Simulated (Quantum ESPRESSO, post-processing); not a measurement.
# GaN/Ga(1-x)Al(x)N (10-10) interfaces, on the lattice of GaN, stepped through the share x of Al, part 5 of 9

Aim: how the results for GaN/Ga(1-x)Al(x)N (10-10) interfaces, on the lattice of GaN change with the share x of Al.

Quantum ESPRESSO 7.5; plane-wave DFT, PBE, GBRV ultrasoft pseudopotentials.

So far. Step 2 (Relaxing cell and ions of the reference):  The last row is no step: it is a fresh SCF in the final cell with a new plane-wave basis, +0 meV from the row before. Step 5 (Relaxing cell and ions, 0.25):  The last row is no step: it is a fresh SCF in the final cell with a new plane-wave basis, +3 meV from the row before.

### Step 8. Self-consistent run, 0.25

The self-consistent run of this member.

System of this step: GaN/Ga(1-x)Al(x)N (10-10) superlattice, x = 1/4. The cell holds 32 atoms: 14 Ga, 16 N and 2 Al. Cell: a = 3.218 Å, b = 5.242 Å, c = 22.157 Å, α = 90.0°, β = 90.0°, γ = 90.0°. The structure's axis is c.

The input, m0.scf.in:

```
&control
  prefix = 'm0.scf'
  outdir = './out'
  pseudo_dir = './pseudo'
  calculation = 'scf'
  tprnfor = .true.
/
&system
  ibrav = 0
  nat = 32
  ntyp = 3
  ecutwfc = 40
  ecutrho = 200
  occupations = 'smearing'
  smearing = 'fd'
  degauss = 0.002
/
&electrons
  conv_thr = 1e-08
  mixing_beta = 0.4
  electron_maxstep = 160
  mixing_mode = 'TF'
  mixing_ndim = 12
/
ATOMIC_SPECIES
  Ga  69.7230  ga_pbe_v1.4.uspp.F.UPF
  N   14.0070  n_pbe_v1.2.uspp.F.UPF
  Al  26.9815  al_pbe_v1.uspp.F.UPF
CELL_PARAMETERS angstrom
  3.21752206800000 0.00000000000000 0.00000000000000
  0.00000000000000 5.24166076800000 0.00000005600000
  0.00000000000000 0.00000000000000 22.15695018000000
ATOMIC_POSITIONS crystal
  Ga  0.500000000000 0.500139361300 0.000000000000
  N   0.500000000000 0.876860436800 -0.000000313167
  Ga  0.000000000000 0.000139495500 0.041919494213
  N   0.000000000000 0.376860640500 0.041919713764
  Ga  0.000000000000 0.500139531900 0.125759710405
  N   0.000000000000 0.876860670000 0.125759494501
  Ga  0.500000000000 0.000139393900 0.167679207108
  N   0.500000000000 0.376860470200 0.167679519873
  Ga  0.500000000000 0.500139361300 0.251519556380
  N   0.500000000000 0.876860436800 0.251519243213
  Ga  0.000000000000 0.000139495500 0.293439050592
  N   0.000000000000 0.376860640500 0.293439270144
  Ga  0.000000000000 0.500139531900 0.377279266785
  N   0.000000000000 0.876860670000 0.377279050881
  Ga  0.500000000000 0.000139393900 0.419198763488
  N   0.500000000000 0.376860470200 0.419199076252
  Al  0.500000000000 0.499624336700 0.503039112759
  N   0.500000000000 0.866416872500 0.503189529899
  Ga  0.000000000000 0.000896419600 0.543568884668
  N   0.000000000000 0.381960684300 0.541954764552
  Ga  0.000000000000 0.500251570100 0.627068039597
  N   0.000000000000 0.878693218800 0.627134342677
  Ga  0.500000000000 0.000800590000 0.668802406008
  N   0.500000000000 0.379356308000 0.670181500325
  Al  0.500000000000 0.499624336700 0.751519556380
  N   0.500000000000 0.866416872500 0.751669973519
  Ga  0.000000000000 0.000896419600 0.792049328288
  N   0.000000000000 0.381960684300 0.790435208173
  Ga  0.000000000000 0.500251570100 0.875548483217
  N   0.000000000000 0.878693218800 0.875614786298
  Ga  0.500000000000 0.000800590000 0.917282849628
  N   0.500000000000 0.379356308000 0.918661943945
K_POINTS automatic
  6 5 1 0 0 0
```

Started as:

```console
$ OMP_NUM_THREADS=1 mpirun -n 4 pw.x -nk 2 -in m0.scf.in > m0.scf.out
```

The log of the run:

```text
[banner, memory and clock lines left out]
Program PWSCF v.7.5 starts

          URL

     Message from routine setup:
     using ibrav=0 with symmetry is DISCOURAGED, use correct ibrav instead

     bravais-lattice index     =            0
     lattice parameter (alat)  =       6.0802  a.u.
     unit-cell volume          =    2521.7210 (a.u.)^3
     number of atoms/cell      =           32
     number of atomic types    =            3
     number of electrons       =       352.00
     number of Kohn-Sham states=          211
     kinetic-energy cutoff     =      40.0000  Ry
     charge density cutoff     =     200.0000  Ry
     scf convergence threshold =      1.0E-08
     mixing beta               =       0.4000
     number of iterations used =           12  TF        mixing
     Exchange-correlation= SLA  PW   PBE  PBE
                           (   1   4   3   4   0   0   0)

     celldm(1)=   6.080236  celldm(2)=   0.000000  celldm(3)=   0.000000
     celldm(4)=   0.000000  celldm(5)=   0.000000  celldm(6)=   0.000000

     crystal axes: (cart. coord. in units of alat)
               a(1) = (   1.000000   0.000000   0.000000 )
               a(2) = (   0.000000   1.629099   0.000000 )
               a(3) = (   0.000000   0.000000   6.886340 )

     reciprocal axes: (cart. coord. in units 2 pi/alat)
               b(1) = (  1.000000  0.000000  0.000000 )
               b(2) = (  0.000000  0.613836  0.000000 )
               b(3) = (  0.000000 -0.000000  0.145215 )

     PseudoPot. # 1 for Ga read from file:
     ./pseudo/ga_pbe_v1.4.uspp.F.UPF
     Pseudo is Ultrasoft + core correction, Zval = 19.0
     Generated by new atomic code, or converted to UPF format
     Using radial grid of  871 points,  6 beta functions with:
                l(1) =   0
                l(2) =   0
                l(3) =   1
                l(4) =   1
                l(5) =   2
                l(6) =   2
     Q(r) pseudized with  8 coefficients,  rinner =    1.250   1.250   1.250
                                                       1.250   1.250

     PseudoPot. # 2 for N  read from file:
     ./pseudo/n_pbe_v1.2.uspp.F.UPF
     Pseudo is Ultrasoft + core correction, Zval =  5.0
     Generated by new atomic code, or converted to UPF format
     Using radial grid of  729 points,  4 beta functions with:
                l(1) =   0
                l(2) =   0
                l(3) =   1
                l(4) =   1
     Q(r) pseudized with  8 coefficients,  rinner =    0.900   0.900   0.900

     PseudoPot. # 3 for Al read from file:
     ./pseudo/al_pbe_v1.uspp.F.UPF
     Pseudo is Ultrasoft + core correction, Zval =  3.0
     Generated by new atomic code, or converted to UPF format
     Using radial grid of  893 points,  3 beta functions with:
                l(1) =   0
                l(2) =   1
                l(3) =   2
     Q(r) pseudized with  8 coefficients,  rinner =    0.900   0.900   0.900
                                                       0.900   0.900

     atomic species   valence    mass     pseudopotential
     Ga               19.00    69.72300     Ga( 1.00)
     N                 5.00    14.00700     N ( 1.00)
     Al                3.00    26.98150     Al( 1.00)

      2 Sym. Ops. (no inversion) found

   Cartesian axes

     site n.     atom                  positions (alat units)
         1        Ga     tau(   1) = (   0.5000000   0.8147763   0.0000000  )
         2        N      tau(   2) = (   0.5000000   1.4284921  -0.0000021  )
         3        Ga     tau(   3) = (   0.0000000   0.0002273   0.2886719  )
         4        N      tau(   4) = (   0.0000000   0.6139432   0.2886734  )
         5        Ga     tau(   5) = (   0.0000000   0.8147766   0.8660241  )
         6        N      tau(   6) = (   0.0000000   1.4284925   0.8660226  )
         7        Ga     tau(   7) = (   0.5000000   0.0002271   1.1546960  )
         8        N      tau(   8) = (   0.5000000   0.6139429   1.1546982  )
         9        Ga     tau(   9) = (   0.5000000   0.8147763   1.7320491  )
        10        N      tau(  10) = (   0.5000000   1.4284921   1.7320470  )
        11        Ga     tau(  11) = (   0.0000000   0.0002273   2.0207210  )
        12        N      tau(  12) = (   0.0000000   0.6139432   2.0207225  )
        13        Ga     tau(  13) = (   0.0000000   0.8147766   2.5980732  )
        14        N      tau(  14) = (   0.0000000   1.4284925   2.5980717  )
        15        Ga     tau(  15) = (   0.5000000   0.0002271   2.8867451  )
        16        N      tau(  16) = (   0.5000000   0.6139429   2.8867473  )
        17        Al     tau(  17) = (   0.5000000   0.8139373   3.4640983  )
        18        N      tau(  18) = (   0.5000000   1.4114785   3.4651341  )
        19        Ga     tau(  19) = (   0.0000000   0.0014604   3.7432000  )
        20        N      tau(  20) = (   0.0000000   0.6222516   3.7320847  )
        21        Ga     tau(  21) = (   0.0000000   0.8149591   4.3182036  )
        22        N      tau(  22) = (   0.0000000   1.4314779   4.3186602  )
        23        Ga     tau(  23) = (   0.5000000   0.0013042   4.6056006  )
        24        N      tau(  24) = (   0.5000000   0.6180088   4.6150975  )
        25        Al     tau(  25) = (   0.5000000   0.8139373   5.1752190  )
        26        N      tau(  26) = (   0.5000000   1.4114785   5.1762548  )
        27        Ga     tau(  27) = (   0.0000000   0.0014604   5.4543208  )
        28        N      tau(  28) = (   0.0000000   0.6222516   5.4432054  )
        29        Ga     tau(  29) = (   0.0000000   0.8149591   6.0293243  )
        30        N      tau(  30) = (   0.0000000   1.4314779   6.0297809  )
        31        Ga     tau(  31) = (   0.5000000   0.0013042   6.3167214  )
        32        N      tau(  32) = (   0.5000000   0.6180088   6.3262183  )

     number of k points=    12  Fermi-Dirac smearing, width (Ry)=  0.0020
                       cart. coord. in units 2pi/alat
        k(    1) = (   0.0000000   0.0000000   0.0000000), wk =   0.0666667
        k(    2) = (   0.0000000   0.1227673   0.0000000), wk =   0.1333333
        k(    3) = (   0.0000000   0.2455346   0.0000000), wk =   0.1333333
        k(    4) = (   0.1666667   0.0000000   0.0000000), wk =   0.1333333
        k(    5) = (   0.1666667   0.1227673   0.0000000), wk =   0.2666667
        k(    6) = (   0.1666667   0.2455346   0.0000000), wk =   0.2666667
        k(    7) = (   0.3333333   0.0000000   0.0000000), wk =   0.1333333
        k(    8) = (   0.3333333   0.1227673   0.0000000), wk =   0.2666667
[...]
4.7361   4.8899   4.9253   4.9993   5.0340   5.0362   5.2305   5.2704
     5.8584   5.8667   5.9186   5.9942   5.9969   6.0396   6.0839   6.1211
     6.1808   6.3440   6.8343   6.8350   6.8702   6.8785   7.4233   7.4323
     7.7816   7.8246   7.8862   7.9389   7.9813   8.0194   8.0344   8.0458
     8.1802   8.1911   8.5186   8.5300   8.5411   8.5522   9.0237   9.0722
    14.8928  15.0631  15.3841  15.3976  15.4508  15.5443  15.6716  15.6819
    15.7907  15.8088  15.8316  15.8904  15.9822  15.9920  15.9974  16.0212
    16.1017  16.1047  16.2883  16.4526  16.5809  16.7502  17.6062  17.6081
    17.7432  18.0287  18.1635  18.2372  18.3673  18.3850  18.6145  18.9308
    19.4730  19.5159  19.7604

          k =-0.5000 0.1228 0.0000 ( 10778 PWs)   bands (ev):

   -82.8413 -82.8411 -82.8382 -82.8374 -82.8350 -82.8349 -82.7927 -82.7899
   -82.7896 -82.7695 -82.7679 -82.7667 -82.7630 -82.7584 -82.7572 -82.7209
   -82.7150 -82.7141 -82.6871 -82.6819 -82.6802 -82.6621 -82.6610 -82.6608
   -82.6401 -82.6387 -82.6386 -82.6382 -82.6369 -82.6366 -82.6358 -82.6341
   -82.6333 -82.6330 -82.6328 -82.6310 -82.6308 -82.6306 -82.6303 -82.6284
   -82.6282 -82.6278  -4.9556  -4.8763  -4.8657  -4.7998  -4.7917  -4.7905
    -4.7777  -4.7641  -4.6782  -4.6758  -4.6719  -4.6529  -4.5855  -4.4718
    -4.3272  -4.3113  -3.3779  -3.3741  -3.3712  -3.3569  -3.3444  -3.3383
    -3.3183  -3.3042  -3.2738  -3.2727  -3.2670  -3.2597  -3.2588  -3.2482
    -3.2482  -3.2417  -3.2415  -3.2258  -3.2251  -3.2220  -3.2103  -3.2045
    -3.1992  -3.1909  -3.1880  -3.1830  -3.1714  -3.1694  -3.1650  -3.1566
    -3.1524  -3.1399  -3.1319  -3.1195  -3.1133  -3.1127  -3.1103  -3.0979
    -3.0926  -3.0901  -3.0869  -3.0666  -3.0659  -3.0549  -3.0487  -3.0333
    -3.0319  -3.0118  -3.0103  -2.9984  -2.9965  -2.9950  -2.9744  -2.9737
    -2.4492  -2.4103  -2.1802  -2.0406  -1.9957  -1.9410  -1.8758  -1.8665
    -1.6670  -1.6202  -1.5655  -1.5440  -1.3537  -1.3198  -1.2429  -1.2329
     3.4648   3.5618   3.7321   3.7641   3.8517   3.8852   4.1728   4.3078
     4.3496   4.5468   4.5770   4.6476   4.7653   4.8110   4.9260   5.0900
     6.1199   6.2203   6.3711   6.3917   6.4144   6.4346   6.5691   6.5751
     6.7536   6.7664   7.1024   7.1093   7.1104   7.1192   7.5520   7.5678
     7.6816   7.7041   8.1251   8.1317   8.1901   8.2302   8.2616   8.2670
     8.4031   8.4162   8.4524   8.4837   8.5341   8.5480   8.8447   8.8876
    14.3448  14.4494  14.8737  14.8829  14.9211  15.0176  15.0185  15.2412
    15.8065  15.8122  15.9608  15.9822  15.9998  16.0819  16.1165  16.2880
    16.7470  16.9834  17.0095  17.0741  17.0838  17.2063  17.5972  17.6513
    17.6884  17.7960  17.8882  17.9128  17.9348  17.9389  18.4260  18.6863
    19.1649  19.2172  19.3894

          k =-0.5000 0.2455 0.0000 ( 10816 PWs)   bands (ev):

   -82.8415 -82.8413 -82.8381 -82.8374 -82.8351 -82.8349 -82.7927 -82.7901
   -82.7896 -82.7695 -82.7680 -82.7667 -82.7631 -82.7586 -82.7572 -82.7211
   -82.7150 -82.7141 -82.6872 -82.6819 -82.6803 -82.6623 -82.6610 -82.6609
   -82.6403 -82.6388 -82.6387 -82.6382 -82.6369 -82.6367 -82.6359 -82.6341
   -82.6335 -82.6332 -82.6328 -82.6310 -82.6308 -82.6307 -82.6303 -82.6284
   -82.6283 -82.6279  -4.9049  -4.8445  -4.8330  -4.7755  -4.7371  -4.7293
    -4.7253  -4.7084  -4.6854  -4.6842  -4.6806  -4.6136  -4.6041  -4.4748
    -4.2855  -4.2700  -3.3920  -3.3767  -3.3739  -3.3653  -3.3191  -3.3163
    -3.3075  -3.2976  -3.2946  -3.2795  -3.2790  -3.2657  -3.2628  -3.2516
    -3.2502  -3.2366  -3.2363  -3.2282  -3.2255  -3.2220  -3.2196  -3.2093
    -3.2079  -3.2032  -3.1965  -3.1860  -3.1844  -3.1837  -3.1801  -3.1641
    -3.1620  -3.1521  -3.1347  -3.1301  -3.1279  -3.1259  -3.1233  -3.0936
    -3.0815  -3.0765  -3.0733  -3.0720  -3.0614  -3.0580  -3.0436  -3.0354
    -3.0291  -3.0108  -3.0096  -3.0009  -2.9948  -2.9924  -2.9849  -2.9841
    -2.4014  -2.3876  -2.0449  -1.9214  -1.8440  -1.8096  -1.7697  -1.7457
    -1.7429  -1.7303  -1.7018  -1.6880  -1.5745  -1.5201  -1.4957  -1.4939
     3.3818   3.4918   3.6588   3.7033   3.7346   3.7373   3.7844   3.9447
     3.9985   4.0375   4.0793   4.0910   4.2576   4.3595   4.4404   4.7685
     6.4432   6.4894   7.0221   7.0240   7.0538   7.0642   7.0776   7.0946
     7.5684   7.6508   7.6535   7.6812   7.7215   7.7251   7.8596   7.9176
     7.9356   7.9480   7.9711   8.0111   8.0211   8.0361   8.3819   8.4108
     8.4262   8.4645   8.5516   8.6067   8.6226   8.6649   8.7114   8.7306
    13.9861  14.1121  14.6181  14.6332  14.6333  14.7108  14.7816  14.9011
    15.3476  15.4013  15.4419  15.4934  15.6087  15.7447  15.8491  15.9883
    16.9482  17.3413  17.4224  17.5072  17.5339  17.6244  17.7252  17.7381
    17.7783  17.8711  17.9200  17.9855  18.0494  18.0780  18.4592  18.6497
    18.7552  18.8249  19.0427

     the Fermi energy is    10.6412 ev

!    total energy              =   -6151.76563831 Ry
     estimated scf accuracy    <          9.7E-09 Ry
     smearing contrib. (-TS)   =      -0.00000000 Ry
     internal energy E=F+TS    =   -6151.76563831 Ry

     The total energy is F=E-TS. E is the sum of the following terms:
     one-electron contribution =   -5416.17357639 Ry
     hartree contribution      =    2888.93052755 Ry
     xc contribution           =    -776.32502338 Ry
     ewald contribution        =   -2848.19756610 Ry

     convergence has been achieved in  31 iterations

     Forces acting on atoms (cartesian axes, Ry/au):

     atom    1 type  1   force =     0.00000000    0.00649378    0.02460606
     atom    2 type  2   force =     0.00000000   -0.00107352    0.00835339
     atom    3 type  1   force =     0.00000000    0.00085904    0.00286371
     atom    4 type  2   force =     0.00000000    0.00051402    0.00207212
     atom    5 type  1   force =     0.00000000   -0.00060208   -0.00011785
     atom    6 type  2   force =     0.00000000   -0.00003054   -0.00055848
     atom    7 type  1   force =     0.00000000    0.00031213    0.00026282
     atom    8 type  2   force =     0.00000000    0.00003180    0.00005582
     atom    9 type  1   force =     0.00000000   -0.00035013    0.00022024
     atom   10 type  2   force =     0.00000000    0.00001062    0.00007388
     atom   11 type  1   force =     0.00000000    0.00060261   -0.00012470
     atom   12 type  2   force =     0.00000000    0.00042124   -0.00043967
     atom   13 type  1   force =     0.00000000   -0.00190593    0.00019469
     atom   14 type  2   force =     0.00000000    0.00027210    0.00032128
     atom   15 type  1   force =     0.00000000   -0.00244176    0.00015246
     atom   16 type  2   force =     0.00000000    0.00800684    0.03080273
     atom   17 type  3   force =     0.00000000   -0.00486198   -0.01978156
     atom   18 type  2   force =     0.00000000    0.00076512   -0.00704123
     atom   19 type  1   force =     0.00000000   -0.00110638   -0.00261601
     atom   20 type  2   force =     0.00000000   -0.00025740   -0.00195915
     atom   21 type  1   force =     0.00000000    0.00081178   -0.00005261
     atom   22 type  2   force =     0.00000000   -0.00011209    0.00080058
     atom   23 type  1   force =     0.00000000   -0.00021879   -0.00006235
     atom   24 type  2   force =     0.00000000    0.00019844   -0.00041972
     atom   25 type  3   force =     0.00000000    0.00020534   -0.00017398
     atom   26 type  2   force =     0.00000000   -0.00016593   -0.00006959
     atom   27 type  1   force =     0.00000000   -0.00091375    0.00024582
     atom   28 type  2   force =     0.00000000   -0.00031713    0.00041836
     atom   29 type  1   force =     0.00000000    0.00211247   -0.00090785
     atom   30 type  2   force =     0.00000000   -0.00051539    0.00008390
     atom   31 type  1   force =     0.00000000    0.00279284   -0.00156857
     atom   32 type  2   force =     0.00000000   -0.00953738   -0.03563454

     Total force =     0.060109     Total SCF correction =     0.000748

     XML data file, charge density, pseudopotentials, collected wavefunctions

                                        0.00s GPU  (    1185 calls)
```

Run time: 14 min. Hardware: 4 MPI ranks of Arm Neoverse V1, shared host; peak memory 1.4 GiB; 58 min of CPU time.

This step gave:

```
free energy  : -83699.0354 eV
Fermi energy : 10.64 eV
```

### Step 9. Electrostatic potential, 0.25

The input, m0.pot.in:

```
&inputpp
  prefix = 'm0.scf'
  outdir = './out'
  filplot = 'm0.pot.dat'
  plot_num = 11
/
```

Started as:

```console
$ OMP_NUM_THREADS=1 mpirun -n 4 pp.x -in m0.pot.in > m0.pot.out
```

The log of the run:

```text
[banner, memory and clock lines left out]
Program POST-PROC v.7.5 starts

          URL

     ./out/m0.scf.save/

     IMPORTANT: XC functional enforced from input :
     Exchange-correlation= PBE
                           (   1   4   3   4   0   0   0)
     Any further DFT definition will be discarded
     Please, verify this is what you really want

     Check: negative core charge=   -0.000002

     Calling punch_plot, plot_num =  11
     Writing data to file  m0.pot.dat
     Message from routine chdens:
     namelist plot not found or invalid, exiting
```

It took 1.1 s on 4 MPI ranks; peak memory 0.14 GiB.

The potential energy, planar mean oscillates, so the rows of the table below give means over windows of 1.38 Å about each position, cut where the curve ends. Its first 14 maxima inside the range that stand out by 2 % of the span (Å: eV): 0.5: -9.67, 1.8: 0.536, 3.2: -9.66, 4.6: 0.525, 6.0: -9.68, 7.4: 0.504, 8.8: -9.70, 10.3: 0.399, 11.5: -9.90, 12.9: 0.326, 14.4: -9.67, 15.7: 0.201, 17.1: -9.94, 18.5: 0.351. Its first 14 minima: 0.8: -10.7, 2.9: -10.7, 3.6: -10.7, 5.7: -10.7, 6.5: -10.6, 8.4: -10.7, 9.2: -10.7, 11.3: -10.4, 11.9: -11.1, 14.0: -10.8, 14.8: -10.7, 16.7: -10.5, 17.4: -11.2, 19.5: -10.9.

Electrostatic potential energy of an electron; zero at the Fermi level. Table of potential energy, planar mean by z; means over each step:

```tsv
z (Å)	potential energy, planar mean (eV)
0.69	-9.44
2.07	-3.05
3.45	-9.53
4.83	-2.94
6.21	-9.63
7.59	-2.84
8.97	-9.72
10.35	-2.61
11.73	-9.78
13.11	-2.96
14.49	-9.86
15.87	-2.92
17.25	-9.75
18.63	-3.02
20.01	-9.82
21.39	-2.93
```

### Step 10. The line-up

Bulk edges are hung on the mean potential of each side.

This step gave:

* mean potential in the stack, first crystal: 4.370 eV
* valence top over the bulk's mean potential, first crystal: 5.708 eV
* conduction bottom over the bulk's mean potential, first crystal: 7.447 eV
* slope of the running mean in the stack, first crystal: 0.001390 eV/Å
* period along the stack, first crystal: 5.573 Å
* mean potential in the stack, second crystal: 4.266 eV
* valence top over the bulk's mean potential, second crystal: 5.560 eV
* conduction bottom over the bulk's mean potential, second crystal: 7.676 eV
* slope of the running mean in the stack, second crystal: -0.001718 eV/Å
* period along the stack, second crystal: 5.506 Å

(Part 5 of 9 ends here.)

[Logs are printed without paths, hosts, clocks, repeated set-up lines and the standing remarks that a program may print on its own settings, such as how far it seeks lower states.]

[Hosts, paths, dates, database ids (printed as entryN), source tags and the programs' standing remarks are cut or masked in the printed files.]

[Maps of the electrostatic potential energy from the unnamed code leave out the sawtooth potential of an applied field or a dipole correction, so their vacuum need not be flat; planar profiles and work functions include it.]
